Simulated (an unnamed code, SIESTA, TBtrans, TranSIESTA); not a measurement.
# Transport through Cu chain with an N atom bridging one bond

Aim: how much does the transmission of Cu chain with an N atom bridging one bond hang on the level of theory, and what does each level cost? The current runs along the third cell vector; the first and last atoms are layers of the leads.

Calculated with SIESTA 5.4.2, TranSIESTA 5.4.2, TBtrans 5.4.2 and the unnamed code; PBE, numerical atomic orbitals (DZP), PseudoDojo norm-conserving files converted to PSML; other levels are named step by step, in the first sound run; inputs show where later runs differ.

In doubt: a PseudoDojo file used here is known to give poor structures and forces, which bears on pressures, cells, forces and phonons.

**1. Set-up**

The cell holds 13 atoms: 12 Cu and 1 N. Cell: a = 9.000 Å, b = 9.000 Å, c = 27.800 Å, α = 90.0°, β = 90.0°, γ = 90.0°. Regions: left electrode layer, 4 atoms (4 Cu); scattering region, 5 atoms (4 Cu and 1 N); right electrode layer, 4 atoms (4 Cu). Vacuum lies along a and b. The structure's axis is c.

As a file:

```xyz
13
Lattice="9.0000 0.0000 0.0000 0.0000 9.0000 0.0000 0.0000 0.0000 27.8000" Properties=species:S:1:pos:R:3
Cu    4.5000    4.5000    1.1500
Cu    4.5000    4.5000    3.4500
Cu    4.5000    4.5000    5.7500
Cu    4.5000    4.5000    8.0500
Cu    4.5000    4.5000   10.3500
Cu    4.5000    4.5000   12.6500
N     5.6631    4.5000   13.9000
Cu    4.5000    4.5000   15.1500
Cu    4.5000    4.5000   17.4500
Cu    4.5000    4.5000   19.7500
Cu    4.5000    4.5000   22.0500
Cu    4.5000    4.5000   24.3500
Cu    4.5000    4.5000   26.6500
```

**2. Bulk run of the lead**

First the electrode alone: a periodic run of one principal layer, saved for the self-energies. Its Fermi level is the reference for all that follows.

Contents of ELEC.fdf:

```
SystemLabel ELEC
NumberOfAtoms 4
NumberOfSpecies 2
%block ChemicalSpeciesLabel
  1 29 Cu
  2 7 N
%endblock ChemicalSpeciesLabel
LatticeConstant 1.0 Ang
%block LatticeVectors
  9.000000 0.000000 0.000000
  0.000000 9.000000 0.000000
  0.000000 0.000000 9.200000
%endblock LatticeVectors
AtomicCoordinatesFormat Ang
%block AtomicCoordinatesAndAtomicSpecies
  4.500000 4.500000 1.150000 1
  4.500000 4.500000 3.450000 1
  4.500000 4.500000 5.750000 1
  4.500000 4.500000 8.050000 1
%endblock AtomicCoordinatesAndAtomicSpecies
XC.Functional GGA
XC.Authors PBE
PAO.BasisSize DZP
PAO.EnergyShift 0.01 Ry
PAO.SplitNorm 0.15
Mesh.Cutoff 300 Ry
ElectronicTemperature 300 K
Spin non-polarized
MaxSCFIterations 200
SCF.MustConverge true
SCF.DM.Tolerance 0.0001
SCF.H.Tolerance 0.001 eV
SCF.Mixer.Method Pulay
SCF.Mixer.Weight 0.1
SCF.Mixer.History 10
WriteMullikenPop 1
%block kgrid.MonkhorstPack
  1 0 0 0.0
  0 1 0 0.0
  0 0 34 0.0
%endblock kgrid.MonkhorstPack
Diag.ParallelOverK true
TS.HS.Save true
TS.DE.Save true
```

The run is started by

```
$ OMP_NUM_THREADS=1 mpirun -n 2 siesta ELEC.fdf > dzp.lead.out
```

The program printed:

```text
[set-up: chosen lines alone; mixer, timer, moment and ruler lines and repeats of a warning are left out throughout]
                           *  WELCOME TO SIESTA  *
reinit: Reading from file ELEC.fdf
reinit: System Label: ELEC
Semicore shell(s) with  8 electrons included in the valence for Cu
%block PAO.Basis                 # Define Basis set
# WARNING: This information might be incomplete!
Cu                    5                    # Species label, number of l-shells
 n=3   0   1                         # n, l, Nzeta
   2.152
   1.000
 n=4   0   2                         # n, l, Nzeta
   6.292      4.520
   1.000      1.000
 n=3   1   1                         # n, l, Nzeta
   2.384
   1.000
 n=4   1   1                         # n, l, Nzeta
   6.292
   1.000
 n=3   2   2                         # n, l, Nzeta
   4.057      2.474
   1.000      1.000
N                     2                    # Species label, number of l-shells
 n=2   0   2                         # n, l, Nzeta
   3.944      2.617
   1.000      1.000
 n=2   1   2 P   1                   # n, l, Nzeta, Polarization, NzetaPol
   4.781      3.167
   1.000      1.000
%endblock PAO.Basis
siesta: System type = chain
initatomlists: Number of atoms, orbitals, and projectors:      4    76    72
redata: Spin configuration                          = none
redata: Mesh Cutoff                                 =   300.0000 Ry
redata: Max. number of SCF Iter                     =      200
Total number of electrons:    76.000000
siesta: k-grid: Number of k-points = 18
Attempting to read DM from file... Failed...
InitMesh: MESH = 96 x 96 x 96 = 884736
InitMesh: Mesh cutoff (required, used) =   300.000   300.932 Ry
[...]
iscf     Eharris(eV)        E_KS(eV)     FreeEng(eV)     dDmax    Ef(eV) dHmax(eV)
   scf:    1   -19838.707568   -20368.252392   -20368.342518  3.930842  2.111068 64.709435
   scf:    2   -20708.930568   -20613.249178   -20613.274508  2.575127 -2.238460 11.934539
   scf:    3   -20624.153472   -20620.065140   -20620.099231  0.555584 -3.293905  4.320359
   scf:    4   -20620.841127   -20620.952499   -20620.973002  0.308820 -3.961598  0.458748
   scf:    5   -20620.988322   -20620.972060   -20620.995135  0.026829 -4.016290  0.362494
   scf:    6   -20620.968282   -20620.978423   -20621.004450  0.040025 -3.955990  0.177602
   scf:    7   -20620.981569   -20620.980309   -20621.005911  0.011518 -3.995201  0.047611
   scf:    8   -20620.980934   -20620.980753   -20621.006004  0.005335 -4.007309  0.025676
mix: Pulay -- inversion failed, > SVD [rank/size] 4 / 7
   scf:    9   -20620.980464   -20620.980634   -20621.006043  0.002346 -4.002199  0.006445
   scf:   10   -20620.980634   -20620.980634   -20621.006043  0.000014 -4.002296  0.006239
   scf:   11   -20620.980640   -20620.980637   -20621.006043  0.000042 -4.002446  0.005543
   scf:   12   -20620.980683   -20620.980660   -20621.006045  0.000328 -4.003214  0.001170
   scf:   13   -20620.980669   -20620.980665   -20621.006045  0.000061 -4.003369  0.000327
SCF Convergence by DM+H criterion
max |DM_out - DM_in|         :     0.0000613226
max |H_out - H_in|      (eV) :     0.0003272083
SCF cycle converged after 13 iterations
[...]
siesta: E_KS(eV) =           -20620.9807
[...]
Max    0.000000    constrained
[...]
siesta: Final energy (eV):
siesta:  Band Struct. =   -2852.606219
siesta:       Kinetic =    9535.975100
siesta:       Hartree =   17381.159349
siesta:         Edftu =       0.000000
siesta:       Eso     =       0.000000
siesta:    Ext. field =       0.000000
siesta:         Exch. =   -2416.898586
siesta:         Corr. =    -123.381472
siesta:     Bulk bias =       0.000000
siesta:   Exch.-corr. =   -2540.280059
siesta:  Ion-electron =  -44524.636391
siesta:       Ion-ion =    -473.198664
siesta:       Ekinion =       0.000000
siesta: D3 dispersion =       0.000000
siesta:         Total =  -20620.980665
siesta:         Fermi =      -4.003369
[...]
WARNING: BASIS_ENTHALPY and BASIS_HARRIS_ENTHALPY files are deprecated. They will be removed in future releases.
[...]
Mulliken Atomic Populations:
Atom #   charge [q] valence [e]  Species
     1    -0.000000   19.000000  Cu
     2    -0.000000   19.000000  Cu
     3     0.000000   19.000000  Cu
     4     0.000000   19.000000  Cu
--------------------
 Total     0.000000
[...]
Job completed
Job completed
```

Run time: 6.7 s. Hardware: 2 MPI ranks of Arm Neoverse V1, shared host; peak memory 0.43 GiB.

This step gave:

```
free energy                                    : -20621.0060 eV
Fermi energy                                   : -4.003 eV
orbitals                                       : 76
largest coupling past the next principal layer : 0 eV
```

SIESTA lists orbital radii in bohr. The longest on the lead's atoms, 6.29 bohr, is 3.33 Å, so two such orbitals overlap up to 6.66 Å; the nearest atoms of layers two apart are 11.50 Å apart. The projectors of the pseudopotentials let the Hamiltonian reach a little farther than the overlap.

A principal layer may touch only the next one. The stored Hamiltonian has no element past the next layer.

**3. Self-consistent junction, 0 V, case PBE, DZP**

This step: PBE, numerical atomic orbitals (DZP), PseudoDojo norm-conserving files converted to PSML; open system by non-equilibrium Green functions (TranSIESTA 5.4.2).

Now the junction itself. A periodic cycle gives a start, then the density is found from Green functions with open boundaries, summed on a complex contour that starts below the deepest valence shell.

Contents of DEV.fdf:

```
SystemLabel DEV
NumberOfAtoms 13
NumberOfSpecies 2
%block ChemicalSpeciesLabel
  1 29 Cu
  2 7 N
%endblock ChemicalSpeciesLabel
LatticeConstant 1.0 Ang
%block LatticeVectors
  9.000000 0.000000 0.000000
  0.000000 9.000000 0.000000
  0.000000 0.000000 27.800000
%endblock LatticeVectors
AtomicCoordinatesFormat Ang
%block AtomicCoordinatesAndAtomicSpecies
  4.500000 4.500000 1.150000 1
  4.500000 4.500000 3.450000 1
  4.500000 4.500000 5.750000 1
  4.500000 4.500000 8.050000 1
  4.500000 4.500000 10.350000 1
  4.500000 4.500000 12.650000 1
  5.663063 4.500000 13.900000 2
  4.500000 4.500000 15.150000 1
  4.500000 4.500000 17.450000 1
  4.500000 4.500000 19.750000 1
  4.500000 4.500000 22.050000 1
  4.500000 4.500000 24.350000 1
  4.500000 4.500000 26.650000 1
%endblock AtomicCoordinatesAndAtomicSpecies
XC.Functional GGA
XC.Authors PBE
PAO.BasisSize DZP
PAO.EnergyShift 0.01 Ry
PAO.SplitNorm 0.15
Mesh.Cutoff 300 Ry
ElectronicTemperature 300 K
Spin non-polarized
MaxSCFIterations 200
SCF.MustConverge true
SCF.DM.Tolerance 0.002
SCF.H.Tolerance 0.03 eV
TS.SCF.DM.Tolerance 0.0001
TS.SCF.H.Tolerance 2.205e-04 Ry
SCF.Mixer.Method Pulay
SCF.Mixer.Weight 0.1
SCF.Mixer.History 10
WriteMullikenPop 1
%block kgrid.MonkhorstPack
  1 0 0 0.0
  0 1 0 0.0
  0 0 6 0.0
%endblock kgrid.MonkhorstPack
%block TS.Elecs
  Left
  Right
%endblock TS.Elecs
%block TS.Elec.Left
  HS ELEC.TSHS
  DM-init bulk
  chemical-potential Left
  semi-inf-direction -A3
  electrode-position 1
  bulk true
  Eta 0.0001 eV
  Out-of-core true
  tbt.Out-of-core false
%endblock TS.Elec.Left
%block TS.Elec.Right
  HS ELEC.TSHS
  DM-init bulk
  chemical-potential Right
  semi-inf-direction +A3
  electrode-position end -1
  bulk true
  Eta 0.0001 eV
  Out-of-core true
  tbt.Out-of-core false
%endblock TS.Elec.Right
%block TS.ChemPots
  Left
  Right
%endblock TS.ChemPots
%block TS.ChemPot.Left
  mu V/2
  contour.eq
    begin
      C-Left
      T-Left
    end
%endblock TS.ChemPot.Left
%block TS.Contour.C-Left
  part circle
  from -130.0 eV + V/2 to -10 kT + V/2
  points 40
  method g-legendre
%endblock TS.Contour.C-Left
%block TS.Contour.T-Left
  part tail
  from prev to inf
  points 10
  method g-fermi
%endblock TS.Contour.T-Left
%block TS.ChemPot.Right
  mu -V/2
  contour.eq
    begin
      C-Right
      T-Right
    end
%endblock TS.ChemPot.Right
%block TS.Contour.C-Right
  part circle
  from -130.0 eV - V/2 to -10 kT - V/2
  points 40
  method g-legendre
%endblock TS.Contour.C-Right
%block TS.Contour.T-Right
  part tail
  from prev to inf
  points 10
  method g-fermi
%endblock TS.Contour.T-Right
TS.Elecs.Neglect.Principal true
TS.Contours.Eq.Pole 2.5 eV
%block TS.Contours.nEq
  neq
%endblock TS.Contours.nEq
%block TS.Contour.nEq.neq
  part line
  from -|V|/2 - 5 kT to |V|/2 + 5 kT
  delta 0.02 eV
  method mid-rule
%endblock TS.Contour.nEq.neq
SaveElectrostaticPotential true
DM.UseSaveDM true
SolutionMethod transiesta
TS.Voltage 0 eV
TS.SCF.dQ.Converge false
TS.Contours.nEq.Eta 0.005 eV
```

The run is started by

```
$ OMP_NUM_THREADS=1 mpirun -n 2 siesta DEV.fdf > dzp.scf0.out
```

The program printed:

```text
[set-up: chosen lines alone; mixer, timer, moment and ruler lines and repeats of a warning are left out throughout]
                           *  WELCOME TO SIESTA  *
reinit: Reading from file DEV.fdf
reinit: System Label: DEV
Semicore shell(s) with  8 electrons included in the valence for Cu
# WARNING: This information might be incomplete!
siesta: System type = chain
initatomlists: Number of atoms, orbitals, and projectors:     13   241   224
redata: Spin configuration                          = none
redata: Mesh Cutoff                                 =   300.0000 Ry
redata: Max. number of SCF Iter                     =      200
Total number of electrons:   233.000000
siesta: k-grid: Number of k-points = 4
ts: Voltage                                         =    0.0000 Volts
ts: Electronic temperature                          =  300.000000 K
ts: Solution method                                 =    BTD
ts:           >> Electrodes <<
ts: >> Left
ts:   Semi-infinite direction for electrode         = negative wrt. E3
ts:   Chemical shift                                =    0.000000 eV
ts:   Electronic temperature                        =  300.000000 K
ts:   Bulk H, S in electrode region                 =    T
ts: >> Right
ts:   Semi-infinite direction for electrode         = positive wrt. E3
ts:   Chemical shift                                =    0.000000 eV
ts:   Electronic temperature                        =  300.000000 K
ts:   Bulk H, S in electrode region                 =    T
ts:            >> Residual contour <<
ts:    Number of poles                              =   16
ts:          >> Equilibrium contour <<
 Left principal cell is perfect!
 Right principal cell is perfect!
Attempting to read DM, EDM from TSDE file... Failed...
Attempting to read DM from file... Failed...
transiesta: Initialization run using siesta
InitMesh: MESH = 96 x 96 x 300 = 2764800
InitMesh: Mesh cutoff (required, used) =   300.000   314.456 Ry
[...]
iscf     Eharris(eV)        E_KS(eV)     FreeEng(eV)     dDmax    Ef(eV) dHmax(eV)
   scf:    1   -59540.913151   -61304.510191   -61304.756401  4.028586  2.098140 69.999441
   scf:    2   -62278.496851   -62061.729846   -62061.870209  2.932603 -1.887189 53.045327
   scf:    3   -61004.841059   -61809.026066   -61809.095476  0.863139 -2.920894 83.267207
   scf:    4   -62056.338860   -62126.100851   -62126.226669  0.814817 -3.109215 19.378255
   scf:    5   -62139.351805   -62136.161048   -62136.207337  0.240955 -3.557113 15.440558
   scf:    6   -62138.389671   -62139.321796   -62139.413888  0.320711 -3.598393  7.064354
   scf:    7   -62133.614992   -62138.303824   -62138.343381  0.288184 -3.688099 13.549028
   scf:    8   -62143.760189   -62141.891643   -62141.959808  0.213274 -3.824254  4.995716
   scf:    9   -62062.326774   -62118.481350   -62118.586134  0.628414 -4.103292 27.857575
   scf:   10   -62064.638825   -62093.885971   -62094.018614  0.137982 -4.031734 36.910528
   scf:   11   -62105.972451   -62100.041541   -62100.166940  0.031449 -4.046449 34.974677
   scf:   12   -62150.018365   -62142.828194   -62142.914252  0.479070 -4.038425  3.315544
   scf:   13   -62138.514915   -62142.102461   -62142.148600  0.273090 -4.008091  7.239084
   scf:   14   -62137.708445   -62142.143799   -62142.233199  0.371593 -4.056415  6.678386
   scf:   15   -62123.768974   -62134.708723   -62134.808041  0.274532 -4.097643 18.943190
   scf:   16   -62141.876985   -62138.636930   -62138.732737  0.094111 -4.113894 14.341651
   scf:   17   -62140.699884   -62143.051674   -62143.114091  0.462719 -4.083867  3.172088
   scf:   18   -62141.752897   -62142.924273   -62143.007799  0.176449 -4.120164  3.635768
   scf:   19   -62140.209693   -62141.779944   -62141.873089  0.105698 -4.123321  7.776393
   scf:   20   -62141.888735   -62141.834725   -62141.927751  0.004365 -4.129510  7.631598
   scf:   21   -62143.696697   -62143.038586   -62143.119678  0.130624 -4.086185  2.869189
   scf:   22   -62143.129424   -62143.085470   -62143.165837  0.019175 -4.100645  2.545659
   scf:   23   -62143.293049   -62143.250006   -62143.322420  0.044454 -4.101360  0.547742
   scf:   24   -62143.268792   -62143.261584   -62143.334866  0.010253 -4.111092  0.505043
[... further lines left out ...]
ts-q:    80.530    75.549     0.467    75.549     0.467  0.124E-01
ts-scf:    4   -73895.611142   -73895.931061   -73895.931061  0.020724 -4.127013  0.290212
ts-q:    80.612    75.549     0.464    75.549     0.464  0.889E-01
ts-scf:    5   -73896.117986   -73896.044867   -73896.044867  0.037678 -4.127013  0.866460
ts-q:    80.548    75.549     0.464    75.549     0.464  0.239E-01
ts-scf:    6   -73895.517246   -73895.790276   -73895.790276  0.028703 -4.127013  0.040994
ts-q:    80.578    75.549     0.464    75.549     0.464  0.549E-01
ts-scf:    7   -73895.928736   -73895.862323   -73895.862323  0.013580 -4.127013  0.380508
ts-q:    80.516    75.549     0.464    75.549     0.464 -0.679E-02
ts-scf:    8   -73895.338427   -73895.611049   -73895.611049  0.027275 -4.127013  0.481730
ts-q:    80.522    75.549     0.464    75.549     0.464 -0.934E-03
ts-scf:    9   -73895.643938   -73895.627353   -73895.627353  0.002745 -4.127013  0.396863
ts-q:    80.549    75.549     0.464    75.549     0.464  0.265E-01
ts-scf:   10   -73895.882645   -73895.756391   -73895.756391  0.011842 -4.127013  0.020531
ts-q:    80.559    75.549     0.464    75.549     0.464  0.360E-01
ts-scf:   11   -73895.822525   -73895.789756   -73895.789756  0.004641 -4.127013  0.123535
ts-q:    80.551    75.549     0.464    75.549     0.464  0.284E-01
ts-scf:   12   -73895.738013   -73895.764028   -73895.764028  0.003527 -4.127013  0.012530
ts-q:    80.551    75.549     0.464    75.549     0.464  0.279E-01
ts-scf:   13   -73895.759710   -73895.761871   -73895.761871  0.000231 -4.127013  0.005386
ts-q:    80.550    75.549     0.464    75.549     0.464  0.275E-01
ts-scf:   14   -73895.758213   -73895.760043   -73895.760043  0.000190 -4.127013  0.000279
ts-q:    80.550    75.549     0.464    75.549     0.464  0.275E-01
ts-scf:   15   -73895.760210   -73895.760127   -73895.760127  0.000014 -4.127013  0.000181
SCF Convergence by DM+H criterion
max |DM_out - DM_in|         :     0.0000140303
max |H_out - H_in|      (eV) :     0.0001805465
     Q(TS) - Q(dev)          :     0.0274930241
SCF cycle converged after 15 iterations
[...]
siesta: E_KS(eV) =           -62143.5089
[...]
Max    1.379613    constrained
[...]
Max    1.379613    constrained
[...]
transiesta: Charge distribution, target =    233.00000
Total charge                  [Q]  :    233.02749
Device                        [D]  :     80.55046
Left                          [E1] :    75.54896
Left                 / device [C1] :     0.46404
Right                         [E2] :    75.54896
Right                / device [C2] :     0.46404
Other                         [O]  :      0.45104
Excess charge                [dQ]  :  2.74930E-02
[...]
siesta: Final energy (eV):
siesta:  Band Struct. =   -8721.125572
siesta:       Kinetic =   28752.717516
siesta:       Hartree =   52843.867721
siesta:         Edftu =       0.000000
siesta:       Eso     =       0.000000
siesta:    Ext. field =       0.000000
siesta:         Exch. =   -7320.030572
siesta:         Corr. =    -376.055406
siesta:     Bulk bias =       0.000000
siesta:   Exch.-corr. =   -7696.085977
siesta:  Ion-electron = -135200.962266
siesta:       Ion-ion =    -843.045849
siesta:       Ekinion =       0.000000
siesta: D3 dispersion =       0.000000
siesta:         Total =  -62143.508854
ts:         E-dN  =       0.000000
ts:     Band Stru =   -3001.620956
ts:       Kinetic =    9682.347961
ts:      Ion-elec = -127882.843983
ts:         Total =  -73895.760127
siesta:         Fermi =      -4.127013
siesta: Atomic forces (eV/Ang):
siesta:      1    0.000010   -0.000000   -0.009000
siesta:      2    0.000077   -0.000000   -0.027304
siesta:      3    0.004346    0.000000    0.061600
siesta:      4   -0.080044   -0.000000   -0.001740
siesta:      5    0.241687    0.000000   -0.278281
siesta:      6   -0.855000   -0.000000   -0.926697
siesta:      7    1.379613    0.000000   -0.000001
siesta:      8   -0.855001    0.000000    0.926697
siesta:      9    0.241687    0.000000    0.278284
siesta:     10   -0.080044   -0.000000    0.001738
siesta:     11    0.004346    0.000000   -0.061599
siesta:     12    0.000077   -0.000000    0.027304
siesta:     13    0.000010    0.000000    0.009001
siesta: ----------------------------------------
siesta:    Tot    0.001765    0.000000    0.000000
[...]
WARNING: BASIS_ENTHALPY and BASIS_HARRIS_ENTHALPY files are deprecated. They will be removed in future releases.
[...]
Mulliken Atomic Populations:
Atom #   charge [q] valence [e]  Species
     1    -0.000000   19.000000  Cu
     2    -0.000000   19.000000  Cu
     3    -0.000553   19.000553  Cu
     4    -0.005947   19.005947  Cu
     5     0.029352   18.970648  Cu
     6     0.221376   18.778624  Cu
     7    -0.515948    5.515948  N
     8     0.221375   18.778625  Cu
     9     0.029352   18.970648  Cu
    10    -0.005947   19.005947  Cu
    11    -0.000553   19.000553  Cu
    12     0.000000   19.000000  Cu
    13     0.000000   19.000000  Cu
--------------------
 Total    -0.027493
[...]
dhscf: Vacuum level (max, mean) =    0.944252    0.207066 eV
[...]
Job completed
Job completed
```

Run time: 55 s. Hardware: 2 MPI ranks; peak memory 0.69 GiB.

This step gave:

```
orbitals                         : 241
excess charge of the open region : 0.0275 e
```

The open region is not held to a fixed charge; it ends 0.028 electron over neutrality, which is small. The largest force on an atom between the electrode layers and over 3 Å from them is 1.4 eV/Å, so this geometry lies well off its minimum at this level.

(Part 1 of 4 ends here.)

[Logs are printed without paths, hosts, clocks, repeated set-up lines and the standing remarks that a program may print on its own settings, such as how far it seeks lower states.]

[Hosts, paths, dates, database ids (printed as entryN), source tags and the programs' standing remarks are cut or masked in the printed files.]

[The hand estimate by Mott's formula is printed only where it lies within 25 % of the full integral.]
